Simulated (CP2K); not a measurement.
# Core excitations of formaldehyde monohydrate

Wanted: line positions and strengths at the O K and C K edges of formaldehyde monohydrate.

Main program and level: CP2K 2026.2; linear-response TDDFT with core-valence separation, all-electron GAPW.

## (1) Set-up

Bond lengths: C1–O2 1.227 Å, C1–H4 1.102 Å, C1–H5 1.102 Å, O3–H6 0.969 Å, O3–H7 0.982 Å. Angles: O2–C1–H4 122.2°, O2–C1–H5 122.2°, H4–C1–H5 115.6°, H6–O3–H7 101.3°.

## (2) Relaxing the start structure

The start structure is a rough guess, built from the bonding pattern.

run.inp

```
&GLOBAL
  PROJECT mol
  RUN_TYPE GEO_OPT
  PRINT_LEVEL LOW
  PREFERRED_DIAG_LIBRARY SCALAPACK
&END GLOBAL
&MOTION
  &GEO_OPT
    OPTIMIZER BFGS
    MAX_ITER 160
    MAX_FORCE 1.0E-3
    RMS_FORCE 6.0E-4
    MAX_DR 2.0E-2
    RMS_DR 1.0E-2
  &END GEO_OPT
&END MOTION
&FORCE_EVAL
  &DFT
    BASIS_SET_FILE_NAME BASIS_MOLOPT_UZH
    POTENTIAL_FILE_NAME POTENTIAL_UZH
    CHARGE 0
    &MGRID
      CUTOFF 320
      REL_CUTOFF 40
    &END MGRID
    &SCF
      EPS_SCF 1.0E-6
      MAX_SCF 60
    &END SCF
    &XC
      &XC_FUNCTIONAL PBE
      &END XC_FUNCTIONAL
    &END XC
  &END DFT
  &SUBSYS
    &CELL
      ABC 11 11 11
      PERIODIC XYZ
    &END CELL
    &TOPOLOGY
      &CENTER_COORDINATES
      &END CENTER_COORDINATES
    &END TOPOLOGY
    &COORD
      C     0.458500    1.315300    0.682400
      O     0.240400    0.398700   -0.103000
      O    -0.823400   -2.027500   -0.695200
      H     0.104600    1.291200    1.725700
      H     1.021000    2.217000    0.391600
      H    -0.524100   -2.031600   -1.616500
      H    -0.476900   -1.163100   -0.385000
    &END COORD
    &KIND C
      BASIS_SET TZV2P-MOLOPT-PBE-GTH-q4
      POTENTIAL GTH-PBE-q4
    &END KIND
    &KIND O
      BASIS_SET TZV2P-MOLOPT-PBE-GTH-q6
      POTENTIAL GTH-PBE-q6
    &END KIND
    &KIND H
      BASIS_SET TZV2P-MOLOPT-PBE-GTH-q1
      POTENTIAL GTH-PBE-q1
    &END KIND
  &END SUBSYS
&END FORCE_EVAL
```

The run is started by

```sh
$ OMP_NUM_THREADS=2 cp2k.psmp -i run.inp -o run.out
```

Numbers of over 12 decimals in the logs are rounded to 6 here.

The log of the run:

```text
 [... set-up and first SCF ...]
    15 DIIS/Diag.  0.61E-06    0.7     0.00000054       -40.0935857161 -1.54E-12
  *** SCF run converged in    15 steps ***
  Electronic density on regular grids:        -19.9999999692        0.0000000308
  Core density on regular grids:               19.9999999992       -0.0000000008
  Total charge density on r-space grids:        0.0000000299
  Total charge density g-space grids:           0.0000000299
  Overlap energy of the core charge distribution:               7.98411e-07
[...]
Total charge density on r-space grids:        0.0000001840
  Total charge density g-space grids:           0.0000001840
  Overlap energy of the core charge distribution:               7.41429e-07
  Self energy of the core charge distribution:               -102.040264
  Core Hamiltonian energy:                                     29.788756
  Hartree energy:                                              42.268445
  Exchange-correlation energy:                                -10.113131
  Total energy:                                               -40.096193
 ENERGY| Total FORCE_EVAL ( QS ) energy [hartree]            -40.096193
```

It took 3 min on 2 threads of Arm Neoverse V1, shared host; peak memory 0.73 GiB; 5 min of CPU time.

The optimisation converged. Bond lengths (Å): C1–O2 1.219, C–H 1.113, O–H 0.971 to 0.978.

## (3) O K edge, PBEh(45%), aug-cc-pVDZ

These atoms are excited: O2 (bonded to C, takes 1 H bond) and O3 (bonded to 2 H, gives 1 H bond).

run.inp

```
&GLOBAL
  PROJECT mol
  RUN_TYPE ENERGY
  PRINT_LEVEL LOW
  PREFERRED_DIAG_LIBRARY SCALAPACK
&END GLOBAL
&FORCE_EVAL
  &DFT
    BASIS_SET_FILE_NAME EMSL_BASIS_SETS
    POTENTIAL_FILE_NAME POTENTIAL
    AUTO_BASIS RI_XAS MEDIUM
    CHARGE 0
    &MGRID
      CUTOFF 300
      REL_CUTOFF 50
      NGRIDS 5
    &END MGRID
    &QS
      METHOD GAPW
    &END QS
    &POISSON
      PERIODIC NONE
      PSOLVER WAVELET
    &END POISSON
    &SCF
      SCF_GUESS ATOMIC
      EPS_SCF 1.0E-07
      MAX_SCF 60
    &END SCF
    &XC
      &XC_FUNCTIONAL
        &HYB_GGA_XC_PBEH
          _BETA 0.45
        &END HYB_GGA_XC_PBEH
      &END XC_FUNCTIONAL
      &HF
        FRACTION 0.45
        &MEMORY
          MAX_MEMORY 4800
        &END MEMORY
      &END HF
    &END XC
    &XAS_TDP
      &DONOR_STATES
        DEFINE_EXCITED BY_INDEX
        ATOM_LIST 2 3
        STATE_TYPES 1s 1s
        N_SEARCH 3
        LOCALIZE
      &END DONOR_STATES
      TAMM_DANCOFF T
      N_EXCITED 24
      GRID O 150 200
      &KERNEL
        RI_REGION 3
        &XC_FUNCTIONAL
          &HYB_GGA_XC_PBEH
            _BETA 0.45
          &END HYB_GGA_XC_PBEH
        &END XC_FUNCTIONAL
        &EXACT_EXCHANGE
          FRACTION 0.45
        &END EXACT_EXCHANGE
      &END KERNEL
    &END XAS_TDP
    &LOCALIZE
    &END LOCALIZE
  &END DFT
  &SUBSYS
    &CELL
      ABC 13 13 13
      PERIODIC NONE
    &END CELL
    &TOPOLOGY
      &CENTER_COORDINATES
      &END CENTER_COORDINATES
    &END TOPOLOGY
    &COORD
      C     0.519225    1.417209    0.655385
      O     0.382538    0.617935   -0.254492
      O    -0.898984   -2.129610   -0.620470
      H     0.105972    1.227755    1.672185
      H     1.068762    2.373092    0.503614
      H    -0.659736   -2.251061   -1.553341
      H    -0.517778   -1.255319   -0.402880
    &END COORD
    &KIND C
      BASIS_SET aug-cc-pVDZ
      POTENTIAL ALL
    &END KIND
    &KIND O
      BASIS_SET aug-cc-pVDZ
      POTENTIAL ALL
    &END KIND
    &KIND H
      BASIS_SET aug-cc-pVDZ
      POTENTIAL ALL
    &END KIND
  &END SUBSYS
&END FORCE_EVAL
```

The log of the run:

```text
[banner, memory and clock lines left out]
 [... set-up lines ...]
 [... banner ...]
 TOTAL NUMBERS AND MAXIMUM NUMBERS
  Total number of            - Atomic kinds:                                   3
                             - Atoms:                                          7
                             - Shell sets:                                    44
                             - Shells:                                        47
                             - Primitive Cartesian functions:                 79
                             - Cartesian basis functions:                    111
                             - Spherical basis functions:                    105
  Maximum angular momentum of the orbital basis functions:                     2
 SCF PARAMETERS         Density guess:                                    ATOMIC
                        max_scf:                                              60
                        max_scf_history:                                       0
                        max_diis:                                              4
                        eps_scf:                                        1.00E-07
                        eps_scf_history:                                0.00E+00
                        eps_diis:                                       1.00E-01
                        eps_eigval:                                     1.00E-05
                        level_shift [a.u.]:                             0.000000
                        Mixing method:                           DIRECT_P_MIXING
                        No outer SCF
 Extrapolation method: initial_guess
 Number of electrons:                                                         26
 Number of occupied orbitals:                                                 13
 Number of molecular orbitals:                                                13
 Number of orbital functions:                                                105
 Number of independent orbital functions:                                    105
 SCF WAVEFUNCTION OPTIMIZATION
  Step     Update method      Time    Convergence         Total energy    Change
     1 P_Mix/Diag. 0.40E+00    5.1     0.48428947      -190.8967125601 -1.91E+02
     2 P_Mix/Diag. 0.40E+00    2.2     0.26903307      -190.7576859209  1.39E-01
     3 P_Mix/Diag. 0.40E+00    2.2     0.16293892      -190.7256593134  3.20E-02
     4 P_Mix/Diag. 0.40E+00    2.2     0.09692526      -190.7264275089 -7.68E-04
     5 DIIS/Diag.  0.65E-02    2.2     0.06007538      -190.7343039106 -7.88E-03
     6 DIIS/Diag.  0.90E-02    2.2     0.00670129      -190.7570007225 -2.27E-02
     7 DIIS/Diag.  0.21E-01    2.2     0.01077469      -190.7565050670  4.96E-04
     8 DIIS/Diag.  0.88E-03    2.2     0.00103882      -190.7571304977 -6.25E-04
     9 DIIS/Diag.  0.69E-03    2.2     0.00046680      -190.7571312504 -7.53E-07
    10 DIIS/Diag.  0.14E-03    2.1     0.00004868      -190.7571319257 -6.75E-07
    11 DIIS/Diag.  0.50E-04    2.1     0.00002936      -190.7571319370 -1.14E-08
    12 DIIS/Diag.  0.24E-04    2.1     0.00000664      -190.7571319384 -1.35E-09
    13 DIIS/Diag.  0.11E-04    2.3     0.00000328      -190.7571319386 -2.42E-10
    14 DIIS/Diag.  0.29E-05    2.1     0.00000169      -190.7571319387 -4.93E-11
    15 DIIS/Diag.  0.49E-05    2.1     0.00000134      -190.7571319387  1.56E-12
    16 DIIS/Diag.  0.79E-06    2.2     0.00000027      -190.7571319387 -7.73E-12
    17 DIIS/Diag.  0.10E-06    2.2     0.00000007      -190.7571319387 -4.55E-13
  *** SCF run converged in    17 steps ***
  Electronic density on regular grids:        -20.4167821240        5.5832178760
  Core density on regular grids:               26.0000000000       -0.0000000000
  Hard and soft densities (Lebedev):         -105.3441220558      -99.7609036034
  Total Rho_soft + Rho1_hard - Rho1_soft      -26.0000005763
  Total charge density (r-space):              -0.0000005763
  Total Rho_soft + Rho0_soft (g-space):        -0.0000006306
  Overlap energy of the core charge distribution:               2.53602e-06
  Self energy of the core charge distribution:               -180.574883
  Core Hamiltonian energy:                                    -18.444670
  Hartree energy:                                              56.311649
  Exchange-correlation energy:                                 -6.111446
  Hartree-Fock Exchange energy:                               -10.333997
  GAPW| Exc from hard and soft atomic rho1:                    -7.353593
  GAPW| local Eh = 1 center integrals:                        -24.250194
  Total energy:                                              -190.757132
  !===========================================================================!
  !                              XAS TDP                                      !
  !    Starting TDDFPT driven X-rays absorption spectroscopy calculations     !
  !===========================================================================!
  # Create and initialize the XAS_TDP environment
 LOCALIZE| The spread relative to a set of orbitals is computed
 LOCALIZE| Orbitals to be localized: Those with index between          1 and        3
 LOCALIZE| Spread defined by the Berry phase operator
 LOCALIZE| Optimal unitary transformation generated by Jacobi algorithm
  XAS_TDP| Reference calculation: Restricted Closed-Shell Kohn-Sham
  XAS_TDP| Tamm-Dancoff Approximation (TDA): On
  XAS_TDP| Transition Dipole Representation: VELOCITY
  XAS_TDP| EPS_PGF_XAS: 1.0E-05 (= EPS_PGF_ORB)
  XAS_TDP| EPS_FILTER: 1.0E-10
  XAS_TDP| Radial Grid(s) Info: Kind,  na,  nr
                                   O, 150, 200
  XAS_TDP| RI Region's Radius:  3.00 Ang
  XAS_TDP| XC Kernel Functional(s) used for the kernel:
 [... set-up lines ...]
  XAS_TDP| Exact Exchange Kernel: Yes
  EXACT_EXCHANGE| Scale: 0.450
  EXACT_EXCHANGE| Potential : Coulomb
  EXACT_EXCHANGE| EPS_SCREENING: 1.0E-08
  XAS_TDP| Overlap matrix occupation:  1.00
  # Localizing core orbitals for better identification
    Spread Functional     sum_in -w_i ln(|z_in|^2)    sum_in w_i(1-|z_in|^2)
                          sum_in w_i(1-|z_in|^2)/n
    Initial Spread (Berry) :                 0.2053445657        0.2051767650
                                             0.0683922550
    Localization by iterative Jacobi rotation
    Localization  for spin   1 converged in      1 iterations
    Spread Functional     sum_in -w_i ln(|z_in|^2)    sum_in w_i(1-|z_in|^2)
                          sum_in w_i(1-|z_in|^2)/n
    Total Spread (Berry) :                   0.2053444693        0.2051766688
                                             0.0683922229
  # Diagonalize localized MOs wrt the KS matrix in the subspace of each excited
    atom for better donor state identification.
  # Assign the relevant subset of the    3  lowest energy MOs to excited atoms
                    Associated    Associated        Distance to   MO spread (Ang^2)
  Spin  MO index    atom index     atom kind    MO center (Ang)   -w_i ln(|z_ij|^2)
     1         1             2             O          1.297E-04           1.498E-02
     1         2             3             O          1.165E-04           1.497E-02
  # Integrating the xc kernel on the atomic grids ...
      Excited atom, natoms in RI_REGION:
                 2                    5
                 3                    3
  # Computing the RI 3-center Coulomb integrals ...
  # Computing the RI 3-center Exchange integrals for batch    1(/   1) of 2 atoms of kind: O
  # Start of calculations for donor state of type 1s for atom   2 of kind O
    The following localized MO(s) have been associated with the donor state(s)
    based on the overlap with the components of a minimal STO basis:
                                             Spin   MO index     overlap(sum)
                                                1          1          0.99704
    The next best overlap for spin 1 is 0.00000 for MO with index    1
    Mulliken population analysis retricted to the associated MO(s) yields:
                                                  Spin  MO index     charge
                                                     1         1      0.997
    Calculations done:
    First singlet XAS excitation energy (eV):                526.270302
  # Start of calculations for donor state of type 1s for atom   3 of kind O
    The following localized MO(s) have been associated with the donor state(s)
    based on the overlap with the components of a minimal STO basis:
                                             Spin   MO index     overlap(sum)
                                                1          2          0.99767
    The next best overlap for spin 1 is 0.00000 for MO with index    1
    Mulliken population analysis retricted to the associated MO(s) yields:
                                                  Spin  MO index     charge
                                                     1         2      0.998
    Calculations done:
    First singlet XAS excitation energy (eV):                529.680688
  !===========================================================================!
  !     End of TDDFPT driven X-rays absorption spectroscopy calculations      !
  !===========================================================================!
 ENERGY| Total FORCE_EVAL ( QS ) energy [hartree]           -190.757132
```

Wall time 47 s (2 threads); peak memory 1.3 GiB.

105 basis functions. The leading line of an atom is its first one with 35 % of the strongest within 2.5 eV of its lowest line over the strength cut. The first lines with a strength over 0.0015, states within 0.01 eV together:

```tsv
atom	energy (eV)	states	strength, one atom
O2 (bonded to C, takes 1 H bond)	526.27	1	0.0475
	533.85	1	0.0022
	534.74	1	0.0081
	535.54	1	0.0073
	535.94	1	0.0041
	536.08	1	0.0063
	536.40	1	0.0064
O3 (bonded to 2 H, gives 1 H bond)	529.70	1	0.0122
	531.17	1	0.0113
	531.72	1	0.0077
	532.19	1	0.0037
	532.59	1	0.0084
	532.78	1	0.0135
	533.28	1	0.0018
```

On this uncorrected scale the thresholds (GW2X ionisation energy less its shift, from the run below) lie at O2 534.2 and O3 532.4 eV; lines above them are discretised continuum.

Broadened with Gaussians of full width 0.5 eV, alike atoms added (oscillator strength per eV; rows of zeros left out):

```tsv
E (eV)	sum	O2	O3
525.75	0.005	0.005	0.000
526.00	0.040	0.040	0.000
526.25	0.088	0.088	0.000
526.50	0.050	0.050	0.000
526.75	0.007	0.007	0.000
529.25	0.003	0.000	0.003
529.50	0.016	0.000	0.016
529.75	0.024	0.000	0.024
530.00	0.009	0.000	0.009
530.25	0.001	0.000	0.001
530.75	0.003	0.000	0.003
531.00	0.015	0.000	0.015
531.25	0.021	0.000	0.021
531.50	0.015	0.000	0.015
531.75	0.016	0.000	0.016
532.00	0.012	0.001	0.011
532.25	0.015	0.002	0.013
532.50	0.029	0.002	0.027
532.75	0.039	0.002	0.037
533.00	0.021	0.001	0.020
533.25	0.018	0.001	0.018
533.50	0.042	0.001	0.041
533.75	0.042	0.004	0.038
534.00	0.018	0.004	0.015
534.25	0.012	0.002	0.010
534.50	0.013	0.008	0.005
534.75	0.016	0.015	0.001
535.00	0.009	0.008	0.001
535.25	0.009	0.007	0.002
535.50	0.017	0.016	0.001
535.75	0.019	0.018	0.001
536.00	0.023	0.022	0.001
536.25	0.021	0.021	0.001
536.50	0.013	0.013	0.000
536.75	0.003	0.003	0.000
537.00	0.002	0.001	0.001
537.25	0.013	0.007	0.006
537.50	0.031	0.015	0.016
537.75	0.038	0.027	0.011
538.00	0.033	0.029	0.004
538.25	0.014	0.010	0.004
538.50	0.008	0.002	0.007
538.75	0.005	0.001	0.005
539.00	0.002	0.001	0.001
539.25	0.002	0.000	0.002
539.50	0.009	0.000	0.009
```

## (4) GW2X correction, O K edge

Changed: GW2X switched on. The orbitals of the earlier run with this functional and basis are copied in, so most of the SCF is skipped.

Changes to run.inp since step 3:

```diff
@@ -25,3 +25,3 @@
     &SCF
-      SCF_GUESS ATOMIC
+      SCF_GUESS RESTART
       EPS_SCF 1.0E-07
@@ -64,2 +64,4 @@
       &END KERNEL
+      &GW2X
+      &END GW2X
     &END XAS_TDP
```

The log of the run:

```text
 [... SCF ...]
 Total energy:                                              -190.757132
 [...]
  # Start of calculations for donor state of type 1s for atom   2 of kind O
    The following localized MO(s) have been associated with the donor state(s)
    based on the overlap with the components of a minimal STO basis:
                                             Spin   MO index     overlap(sum)
                                                1          1          0.99704
    The next best overlap for spin 1 is 0.00000 for MO with index    1
    Mulliken population analysis retricted to the associated MO(s) yields:
                                                  Spin  MO index     charge
                                                     1         1      0.997
    - GW2X correction for donor MO with spin  1 and MO index    1:
                             iteration                convergence (eV)
                                     1                       16.346489
                                     2                        4.888144
                                     3                        0.145521
                                     4                        0.000104
      Final GW2X shift for this donor MO (eV):   5.143098
    Calculations done:
    First singlet XAS excitation energy (eV):                531.413402
    Ionization potentials for XPS (GW2X):                    539.349274
  # Start of calculations for donor state of type 1s for atom   3 of kind O
    The following localized MO(s) have been associated with the donor state(s)
    based on the overlap with the components of a minimal STO basis:
                                             Spin   MO index     overlap(sum)
                                                1          2          0.99767
    The next best overlap for spin 1 is 0.00000 for MO with index    1
    Mulliken population analysis retricted to the associated MO(s) yields:
                                                  Spin  MO index     charge
                                                     1         2      0.998
    - GW2X correction for donor MO with spin  1 and MO index    2:
                             iteration                convergence (eV)
                                     1                       16.730246
                                     2                        3.651173
                                     3                        0.066366
                                     4                        0.000019
      Final GW2X shift for this donor MO (eV):   6.060945
    Calculations done:
    First singlet XAS excitation energy (eV):                535.741634
    Ionization potentials for XPS (GW2X):                    538.471168
  !===========================================================================!
  !     End of TDDFPT driven X-rays absorption spectroscopy calculations      !
  !===========================================================================!
 ENERGY| Total FORCE_EVAL ( QS ) energy [hartree]           -189.922534
```

Run time: 14 s. Hardware: 2 threads; peak memory 1.2 GiB; 22 s of CPU time.

The closing ENERGY line (-189.923 Ha) differs from the SCF total energy (-190.757 Ha); it is printed after the GW2X step and isn't used here.

Against PBEh(45%) in aug-cc-pVDZ, the leading lines move by +5.14 eV (O2, to 531.41) and +6.06 eV (O3, to 535.76).

```tsv
atom	GW2X shift (eV)	core ionisation energy (eV)	leading line (eV)	term value (eV)
O2	5.14	539.35	531.41	7.94
O3	6.06	538.47	535.76	2.71
```

(Part 1 of 2 ends here.)

[Banner, clock and machine lines of the logs are left out without a mark of their own.]

[Logs are printed without paths, hosts, clocks, repeated set-up lines and the standing remarks that a program may print on its own settings, such as how far it seeks lower states.]

[Hosts, paths, dates, database ids (printed as entryN), source tags and the programs' standing remarks are cut or masked in the printed files.]
